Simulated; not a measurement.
Records of electronic-structure calculations.

λ, α²F and ρ(T) of CrMo2 in the C11b ordering. It takes space group I4/mmm (No. 139, tetragonal). Conventional cell: a = 3.017 Å, b = 3.017 Å, c = 9.038 Å, α = 90.00°, β = 90.00°, γ = 90.00°. Nearest to Cr lie 8 Mo at 2.59 Å. Nearest to Mo lie 4 Cr at 2.59 Å and 4 Mo at 2.66 Å. Farther neighbours are not listed. The calculation used DFT LDA, scalar-relativistic, plane waves, PAW, with cutoff 420 eV, 8×8×8 k-mesh, Methfessel-Paxton occupations, smearing width 0.2 eV, 12×12×12 scattering mesh, 2×2×2 q-mesh in one of its runs. The run is LDA, q 2×2×2, k 8×8×8, scattering 12×12×12. The coupling constant λ is 0.547 and the log mean phonon energy ħω_log is 22.8 meV. The states at the Fermi level are 1.01 states/eV/spin/cell. The resistivity at 300 K is 9.38, 9.38, 8.34 μΩ cm (xx, yy, zz) and the Drude plasma energy is 7.61, 7.61, 8.07 eV (xx, yy, zz). The resistivity times mean free path is 6.23, 6.23, 5.50 × 10⁻¹⁶ Ω m² (xx, yy, zz), the Hall coefficient at 300 K is 15, 15, 16 (field along x, y, z) × 10⁻¹¹ m³/C and the change between its two finest scattering meshes is λ 2 %, resistivity at 300 K 22 %. The time of that run is 3.7 min. It took 10 runs, 34 min in all on 4 threads of Arm Neoverse V2, shared host (the runs of this entry). On the last rung that gave a resistivity at the base settings (q 2×2×2, k 8×8×8, scattering 12×12×12), CrMo2 in the C11b ordering has λ = 0.55 and a phonon-limited resistivity of 9.03 μΩ cm at 300 K. Twice the integral of α²F/ω over this curve gives λ = 0.55, half of it from below 23.3 meV. The structure was built from a prototype and need not be the compound's stable phase. This run has no spin polarisation, although Cr can carry a moment. The program's warnings: phonon interpolation lacks quadrupole term. The resistivity is not converged: the component that moves most changes by 22 % between the two finest meshes at 300 K. The structure is a hand-built model. In the run quoted no mode is imaginary at the wavevectors of the 2×2×2 mesh; wavevectors off that mesh are interpolated. Only scattering by harmonic phonons counts; impurities, grain boundaries and thermal expansion are left out. The structure was built by hand as an ordered model, and its stability against other phases was not tested.

[Hosts, paths, dates, database ids (printed as entryN), source tags and the programs' standing remarks are cut or masked in the printed files.]
